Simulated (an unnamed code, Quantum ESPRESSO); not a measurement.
# Mg(0001), 4 layers, one monolayer of Cl on fcc sites: vacuum level and surface dipole, part 3 of 5

How much energy does it take to lift an electron out of Mg(0001), 4 layers, one monolayer of Cl on fcc sites, and how far do the settings matter?

Quantum ESPRESSO 7.5; plane-wave DFT, PBE, GBRV ultrasoft pseudopotentials; geometry and cross-check by the unnamed code with PAW datasets.

So far. Step 4 (Potential by pp.x): The vacuum is flat to 0.4 meV/Å, so its level is well defined. Inside the slab the curve depends on the local part of the pseudopotentials; only the vacuum level has a meaning of its own. Step 5 (Planar and running averages): Where the running mean is not flat inside, average.x's window, rounded to the grid, doesn't match the spacings there.

### Step 6. Density by pp.x

The density shows how far the electrons spill into the vacuum.

Input file rho.in:

```
&inputpp
  prefix = 'scf'
  outdir = './out'
  filplot = 'rho.dat'
  plot_num = 0
/
```

On the command line:

```console
> OMP_NUM_THREADS=1 mpirun -n 4 pp.x -in rho.in > rho.out
```

What it wrote:

```text
[banner, memory and clock lines left out]
Program POST-PROC v.7.5 starts

          URL

     ./out/scf.save/

     IMPORTANT: XC functional enforced from input :
     Exchange-correlation= PBE
                           (   1   4   3   4   0   0   0)
     Any further DFT definition will be discarded
     Please, verify this is what you really want

     negative rho (up, down):  1.442E-02 0.000E+00

     Adding external electric field

     Computed dipole along edir(3) :
        Dipole               -0.1058 Ry au,         -0.2689 Debye
        Dipole field         -0.0008 Ry au,

        Potential amp.        0.0801 Ry
        Total length         48.6544 bohr

     Calling punch_plot, plot_num =   0
     Writing data to file  rho.dat
     Message from routine chdens:
     namelist plot not found or invalid, exiting
```

Read from the output:

```
electrons by integration : 47.00 e
```

The valence density, planar mean oscillates, so the rows of the table below give means over windows of 2.57 Å about each position, cut where the curve ends. Its maxima inside the range that stand out by 2 % of the span (Å: e/Å³): 8.3: 1.69, 11.0: 1.67, 13.5: 1.68, 16.1: 1.66, 17.3: 0.553. Its minima: 9.6: 0.0885, 12.2: 0.0925, 15.0: 0.101, 16.7: 0.262.

Mean over planes. Valence density, planar mean against z; means over each step:

```tsv
z (Å)	valence density, planar mean (e/Å³)
3.85	1.5e-4
6.42	0.0279
8.99	0.434
11.56	0.436
14.13	0.438
16.70	0.632
19.27	0.0815
21.84	1.7e-5
```

Valence density in the ca plane at fractional y = 0.667, with atoms of Mg within 0.2 Å of it. It is the smooth field of the valence electrons, not physical close to the nuclei.

Ten steps, logarithmic in the rise over the least value, from '0' (0 e/Å³) to '9' (35 e/Å³), each cell a mean:
```
00000000000011100000000010000000000000000000
20000000000267410000000000000000000000000000
30000000000289610000000000000000000000000000
20000000000156410000000000000000000000000000
00000000000011000000000111000000000000000000
00000000000000000000001121100000000000000000
00000000000000000000001222100000000000000000
00000000000000000000001111100000000000000000
```
Columns run along c (16.0 Å, from fractional 0.33 to 0.93 of the cell), rows up along a (3.2 Å). Atoms in or near the plane, at fractional coordinates: Mg at (0.50, 0.67).

The density integrates to 47.000 electrons, as the 47 of the input ask.

### Step 7. Projected density of states

projwfc.x splits the states by atom and orbital; the spilling says how much the atomic basis misses.

Input file pdos.in:

```
&projwfc
  prefix = 'scf'
  outdir = './out'
  filpdos = 'pdos'
  Emin = -7.744
  Emax = 4.256
  DeltaE = 0.1
  ngauss = 0
  degauss = 0.01
/
```

On the command line:

```console
> OMP_NUM_THREADS=1 mpirun -n 4 projwfc.x -in pdos.in > pdos.out
```

What it wrote:

```text
[banner, memory and clock lines left out]
Program PROJWFC v.7.5 starts

          URL

     ./out/scf.save/

     IMPORTANT: XC functional enforced from input :
     Exchange-correlation= PBE
                           (   1   4   3   4   0   0   0)
     Any further DFT definition will be discarded
     Please, verify this is what you really want

     negative rho (up, down):  1.442E-02 0.000E+00

     Adding external electric field

     Computed dipole along edir(3) :
        Dipole               -0.1058 Ry au,         -0.2689 Debye
        Dipole field         -0.0008 Ry au,

        Potential amp.        0.0801 Ry
        Total length         48.6544 bohr

     Gaussian broadening (read from input): ngauss,degauss=   0    0.010000

     Calling projwave ....
     one sub-group per band group will be used

     linear algebra parallelized on   4 procs

  Problem Sizes
  natomwfc =           24
  nx       =           12
  nbnd     =           29
  nkstot   =           74
  npwx     =         1803
  nkb      =           94

     Atomic states used for projection
     (read from pseudopotential files):

     state #   1: atom   1 (Mg ), wfc  1 (l=0 m= 1)
     state #   2: atom   1 (Mg ), wfc  2 (l=1 m= 1)
     state #   3: atom   1 (Mg ), wfc  2 (l=1 m= 2)
     state #   4: atom   1 (Mg ), wfc  2 (l=1 m= 3)
     state #   5: atom   1 (Mg ), wfc  3 (l=0 m= 1)
     state #   6: atom   2 (Mg ), wfc  1 (l=0 m= 1)
     state #   7: atom   2 (Mg ), wfc  2 (l=1 m= 1)
     state #   8: atom   2 (Mg ), wfc  2 (l=1 m= 2)
     state #   9: atom   2 (Mg ), wfc  2 (l=1 m= 3)
     state #  10: atom   2 (Mg ), wfc  3 (l=0 m= 1)
     state #  11: atom   3 (Mg ), wfc  1 (l=0 m= 1)
     state #  12: atom   3 (Mg ), wfc  2 (l=1 m= 1)
     state #  13: atom   3 (Mg ), wfc  2 (l=1 m= 2)
     state #  14: atom   3 (Mg ), wfc  2 (l=1 m= 3)
     state #  15: atom   3 (Mg ), wfc  3 (l=0 m= 1)
     state #  16: atom   4 (Mg ), wfc  1 (l=0 m= 1)
     state #  17: atom   4 (Mg ), wfc  2 (l=1 m= 1)
     state #  18: atom   4 (Mg ), wfc  2 (l=1 m= 2)
     state #  19: atom   4 (Mg ), wfc  2 (l=1 m= 3)
     state #  20: atom   4 (Mg ), wfc  3 (l=0 m= 1)
     state #  21: atom   5 (Cl ), wfc  1 (l=0 m= 1)
     state #  22: atom   5 (Cl ), wfc  2 (l=1 m= 1)
     state #  23: atom   5 (Cl ), wfc  2 (l=1 m= 2)
     state #  24: atom   5 (Cl ), wfc  2 (l=1 m= 3)

[... projections of each state ...]
Lowdin Charges:

     Atom #   1: total charge =   9.4323, s =  3.4324,
     Atom #   1: total charge =   9.4323, p =  5.9999, pz=  2.0000, px=  2.0000, py=  2.0000,
     Atom #   2: total charge =   9.4480, s =  3.4482,
     Atom #   2: total charge =   9.4480, p =  5.9998, pz=  1.9999, px=  1.9999, py=  1.9999,
     Atom #   3: total charge =   9.4244, s =  3.4246,
     Atom #   3: total charge =   9.4244, p =  5.9998, pz=  1.9999, px=  1.9999, py=  1.9999,
     Atom #   4: total charge =   9.0422, s =  3.0425,
     Atom #   4: total charge =   9.0422, p =  5.9997, pz=  1.9999, px=  1.9999, py=  1.9999,
     Atom #   5: total charge =   7.6547, s =  1.9616,
     Atom #   5: total charge =   7.6547, p =  5.6931, pz=  1.8716, px=  1.9108, py=  1.9108,
     Spilling Parameter:   0.0425
```

Read from the output:

```
spilling of the projection : 0.0425
```

Projected DOS an atom over height of the atomic layer and energy from the Fermi level. Columns are the atomic layers from the bottom up.

Values in states/eV, 22 rows by 5 columns, each cell a mean:
```
0.15 0.18 0.14 0.18 0.05
0.18 0.07 0.07 0.13 0.04
0.20 0.13 0.10 0.15 0.04
0.08 0.15 0.15 0.12 0.04
0.19 0.14 0.15 0.20 0.06
0.18 0.16 0.17 0.19 0.06
0.30 0.26 0.17 0.24 0.10
0.31 0.25 0.28 0.15 0.06
0.27 0.22 0.14 0.11 0.10
0.38 0.36 0.32 0.11 0.77
0.32 0.31 0.28 0.07 1.15
0.31 0.23 0.28 0.05 1.61
0.21 0.25 0.28 0.02 0.80
0.22 0.13 0.25 0.02 1.32
0.26 0.26 0.31 0.09 2.49
0.14 0.23 0.16 0.05 1.08
0.08 0.19 0.09 0.21 0.81
0.07 0.17 0.13 0.34 1.72
0.01 0.04 0.13 0.20 0.99
0.00 0.01 0.02 0.02 0.05
0.00 0.00 0.00 0.00 0.00
0.00 0.00 0.00 0.00 0.00
```
Columns: height of the atomic layer (Å) from 8.3 to 17.6 (not evenly spaced); rows upwards: energy from the Fermi level (eV) from -8 to 1.5.

The atomic orbitals miss 4.2 % of the occupied states, so charges and projections are rough.

### Step 8. Ground state: open boundaries by the effective screening medium

Open boundaries by another road: assume_isolated = 'esm' with bc1, the slab centred on z = 0.

Input file esm.in:

```
&control
  prefix = 'esm'
  outdir = './out'
  pseudo_dir = './pseudo'
  calculation = 'scf'
  tprnfor = .true.
/
&system
  ibrav = 0
  nat = 5
  ntyp = 2
  ecutwfc = 40
  ecutrho = 200
  occupations = 'smearing'
  smearing = 'mv'
  degauss = 0.02
  assume_isolated = 'esm'
  esm_bc = 'bc1'
/
&electrons
  conv_thr = 1e-07
  mixing_beta = 0.4
  electron_maxstep = 120
  mixing_mode = 'local-TF'
/
ATOMIC_SPECIES
  Mg  24.3050  mg_pbe_v1.4.uspp.F.UPF
  Cl  35.4500  cl_pbe_v1.4.uspp.F.UPF
CELL_PARAMETERS angstrom
  3.20999999997226 0.00000000000000 0.00000000000000
  1.60499999998613 2.77994154612402 0.00000000000000
  0.00000000000000 0.00000000000000 26.81956000000000
ATOMIC_POSITIONS crystal
  Mg  0.666666666667 0.666666666667 -0.173656766467
  Mg  -0.000000000000 -0.000000000000 -0.076469489667
  Mg  0.666666666667 0.666666666667 0.019880925190
  Mg  -0.000000000000 -0.000000000000 0.115168403291
  Cl  0.333333333333 0.333333333333 0.173656766467
K_POINTS automatic
  12 12 1 0 0 0
```

On the command line:

```console
> OMP_NUM_THREADS=1 mpirun -n 4 pw.x -nk 4 -in esm.in > esm.out
```

What it wrote:

```text
[banner, memory and clock lines left out]
Program PWSCF v.7.5 starts
[citation notice left out]

[...]
Message from routine setup:
[...]
bravais-lattice index     =            0
     lattice parameter (alat)  =       6.0660  a.u.
     unit-cell volume          =    1615.0611 (a.u.)^3
     number of atoms/cell      =            5
     number of atomic types    =            2
     number of electrons       =        47.00
     number of Kohn-Sham states=           29
     kinetic-energy cutoff     =      40.0000  Ry
     charge density cutoff     =     200.0000  Ry
     scf convergence threshold =      1.0E-07
     mixing beta               =       0.4000
     number of iterations used =            8  local-TF  mixing
     Exchange-correlation=  SLA  PW   PBX  PBC
                           (   1   4   3   4   0   0   0)

     Effective Screening Medium Method
     Boundary Conditions: Vacuum-Slab-Vacuum
     total charge in unit cell        =   0.0000
     grid points for fit at edges     =        4

[...]
PseudoPot. # 1 for Mg read from file:
     ./pseudo/mg_pbe_v1.4.uspp.F.UPF
     Pseudo is Ultrasoft, Zval = 10.0
     Generated by new atomic code, or converted to UPF format
     Using radial grid of  821 points,  7 beta functions with:
                l(1) =   0
                l(2) =   0
                l(3) =   0
                l(4) =   1
                l(5) =   1
                l(6) =   2
                l(7) =   2
     Q(r) pseudized with  8 coefficients,  rinner =    1.200   1.200   1.200
                                                       1.200   1.200

     PseudoPot. # 2 for Cl read from file:
     ./pseudo/cl_pbe_v1.4.uspp.F.UPF
     Pseudo is Ultrasoft + core correction, Zval =  7.0
     Generated by new atomic code, or converted to UPF format
     Using radial grid of  909 points,  6 beta functions with:
                l(1) =   0
                l(2) =   0
                l(3) =   1
                l(4) =   1
                l(5) =   2
                l(6) =   2
     Q(r) pseudized with  8 coefficients,  rinner =    1.300   1.300   1.300
                                                       1.300   1.300

     atomic species   valence    mass     pseudopotential
     Mg               10.00    24.30500     Mg( 1.00)
     Cl                7.00    35.45000     Cl( 1.00)

      6 Sym. Ops. (no inversion) found

[...]
number of k points=    19  Marzari-Vanderbilt smearing, width (Ry)=  0.0200
[...]
Dense  grid:    77323 G-vectors     FFT dimensions: (  27,  27, 240)

     Smooth grid:    55093 G-vectors     FFT dimensions: (  25,  25, 216)

     Initial potential from superposition of free atoms

     starting charge      45.7991, renormalised to      47.0000

     negative rho (up, down):  1.593E-02 0.000E+00
     Starting wfcs are   24 randomized atomic wfcs +    5 random wfcs

     Self-consistent Calculation

     iteration #  1     ecut=    40.00 Ry     beta= 0.40
     Davidson diagonalization with overlap
     c_bands:  5 eigenvalues not converged
     c_bands:  2 eigenvalues not converged
     c_bands:  1 eigenvalues not converged
     c_bands:  4 eigenvalues not converged
     c_bands:  2 eigenvalues not converged
     ethr =  1.00E-02,  avg # of iterations = 20.1

     negative rho (up, down):  9.371E-02 0.000E+00

     total energy              =    -529.29963324 Ry
     estimated scf accuracy    <     145.84175564 Ry

     iteration #  2     ecut=    40.00 Ry     beta= 0.40
[...]
negative rho (up, down):  6.610E-02 0.000E+00

[...]
total energy              =    -534.70494725 Ry
     estimated scf accuracy    <       1.55315961 Ry

     iteration #  3     ecut=    40.00 Ry     beta= 0.40
[...]
negative rho (up, down):  3.312E-02 0.000E+00

[...]
total energy              =    -534.53717328 Ry
     estimated scf accuracy    <       0.99571988 Ry

     iteration #  4     ecut=    40.00 Ry     beta= 0.40
[...]
negative rho (up, down):  2.109E-02 0.000E+00

[...]
total energy              =    -534.54130556 Ry
     estimated scf accuracy    <       1.02336756 Ry

     iteration #  5     ecut=    40.00 Ry     beta= 0.40
[...]
negative rho (up, down):  1.792E-02 0.000E+00

[...]
total energy              =    -534.59393626 Ry
     estimated scf accuracy    <       0.21435077 Ry

     iteration #  6     ecut=    40.00 Ry     beta= 0.40
[...]
c_bands:  3 eigenvalues not converged
     c_bands:  3 eigenvalues not converged
[...]
negative rho (up, down):  1.966E-02 0.000E+00

[...]
total energy              =    -534.72554855 Ry
     estimated scf accuracy    <       0.19518777 Ry

[...]
iteration # 37     ecut=    40.00 Ry     beta= 0.40
[...]
negative rho (up, down):  1.463E-02 0.000E+00

[...]
total energy              =    -534.71659420 Ry
     estimated scf accuracy    <       0.00000028 Ry

     iteration # 38     ecut=    40.00 Ry     beta= 0.40
[...]
negative rho (up, down):  1.461E-02 0.000E+00

[...]
total energy              =    -534.71658692 Ry
     estimated scf accuracy    <       0.00000030 Ry

     iteration # 39     ecut=    40.00 Ry     beta= 0.40
[...]
negative rho (up, down):  1.461E-02 0.000E+00

[...]
total energy              =    -534.71657250 Ry
     estimated scf accuracy    <       0.00000014 Ry

     iteration # 40     ecut=    40.00 Ry     beta= 0.40
[...]
negative rho (up, down):  1.463E-02 0.000E+00

[...]
End of self-consistent calculation

          k = 0.0000 0.0000 0.0000 (  6811 PWs)   bands (ev):

   -80.5307 -80.4549 -80.2616 -80.1905 -47.3085 -47.3085 -47.2727 -47.2473
   -47.1994 -47.1994 -47.0349 -47.0186 -47.0186 -46.9556 -46.9556 -46.9481
   -21.3273 -11.1286 -10.5430  -9.4629  -7.8911  -6.7779  -6.7779  -5.9264
    -3.4753  -1.4405  -0.4711   0.2500   0.4345

          k = 0.0000 0.0962 0.0000 (  6851 PWs)   bands (ev):

   -80.5306 -80.4548 -80.2615 -80.1903 -47.3101 -47.3089 -47.2724 -47.2471
   -47.2009 -47.1998 -47.0347 -47.0201 -47.0190 -46.9571 -46.9560 -46.9480
   -21.2672 -11.0163 -10.4243  -9.3443  -7.7801  -7.1495  -6.8506  -5.7989
    -3.3480  -1.3055  -0.3293   0.3801   0.5672

[...]
the Fermi energy is    -4.3267 ev

!    total energy              =    -534.71656044 Ry
     estimated scf accuracy    <       0.00000005 Ry
     smearing contrib. (-TS)   =       0.00027204 Ry
     internal energy E=F+TS    =    -534.71683248 Ry

     The total energy is F=E-TS. E is the sum of the following terms:
     one-electron contribution =    5873.14024586 Ry
     hartree contribution      =   -2959.14900210 Ry
     xc contribution           =     -77.05130169 Ry
     ewald contribution        =   -3371.65677455 Ry

     convergence has been achieved in  40 iterations

     negative rho (up, down):  1.463E-02 0.000E+00

     Forces acting on atoms (cartesian axes, Ry/au):

     atom    1 type  1   force =    -0.00000000   -0.00000000   -0.00084537
     atom    2 type  1   force =     0.00000000    0.00000000    0.00059734
     atom    3 type  1   force =     0.00000000    0.00000000    0.00020751
     atom    4 type  1   force =     0.00000000    0.00000000   -0.00013842
     atom    5 type  2   force =    -0.00000000   -0.00000000   -0.00032767

     Total force =     0.001114     Total SCF correction =     0.000874
     SCF correction compared to forces is large: reduce conv_thr to get better values

[...]
```

This step gave:

```
Fermi energy                                                   : -4.327 eV
vacuum line at the lower end of the cell, over the Fermi level : 3.752 eV
vacuum line at the upper end of the cell, over the Fermi level : 4.901 eV
```

Electrostatic potential energy of an electron; zero at the Fermi level. Table of potential energy, planar mean by z:

z (Å), potential energy, planar mean (eV) and a bar from the least value:
```
    -13.0        3.8 ############################
    -12.5        3.8 ############################
    -12.0        3.8 ############################
    -11.5        3.8 ############################
    -11.0        3.8 ############################
    -10.5        3.8 ############################
    -10.0        3.8 ############################
     -9.5        3.8 ############################
     -9.0        3.8 ############################
     -8.5        3.7 ############################
     -8.0        3.7 ############################
     -7.5        3.7 ############################
     -7.0        3.6 ############################
     -6.5        3.2 ###########################
     -6.0        2.0 ##########################
     -5.5       -0.8 #####################
     -5.0       -7.4 ###########
     -4.5       -9.9 #######
     -4.0       -2.5 ###################
     -3.5        0.8 ########################
     -3.0        0.0 ######################
     -2.5       -5.5 ##############
     -2.0      -10.7 ######
     -1.5       -3.9 ################
     -1.0        0.5 #######################
     -0.5        0.4 #######################
      0.0       -4.2 ################
      0.5      -10.8 ######
      1.0       -5.2 ##############
      1.5        0.3 #######################
      2.0        0.6 #######################
      2.5       -3.7 #################
      3.0      -11.1 #####
      3.5       -6.9 ############
      4.0       -4.2 ################
      4.5      -14.4 
      5.0       -8.9 #########
      5.5        2.0 ##########################
      6.0        4.4 #############################
      6.5        4.8 ##############################
      7.0        4.9 ##############################
      7.5        4.9 ##############################
      8.0        4.9 ##############################
      8.5        4.9 ##############################
      9.0        4.9 ##############################
      9.5        4.9 ##############################
     10.0        4.9 ##############################
     10.5        4.9 ##############################
     11.0        4.9 ##############################
     11.5        4.9 ##############################
     12.0        4.9 ##############################
     12.5        4.9 ##############################
     13.0        4.9 ##############################
```

The vacuum levels are read from the outermost 0.7 Å of the cell on either side.

The run needed 40 iterations to bring the estimated error under 1e-07 Ry; the largest force on any atom, held or free, is 0.02 eV/Å.

The upper level is 4.901 eV against 4.894 eV from the periodic run.

(Continued in part 4 of 5.)

[Logs are printed without paths, hosts, clocks, repeated set-up lines and the standing remarks that a program may print on its own settings, such as how far it seeks lower states.]

[Hosts, paths, dates, database ids (printed as entryN), source tags and the programs' standing remarks are cut or masked in the printed files.]

[Maps of the electrostatic potential energy from the unnamed code leave out the sawtooth potential of an applied field or a dipole correction, so their vacuum need not be flat; planar profiles and work functions include it.]
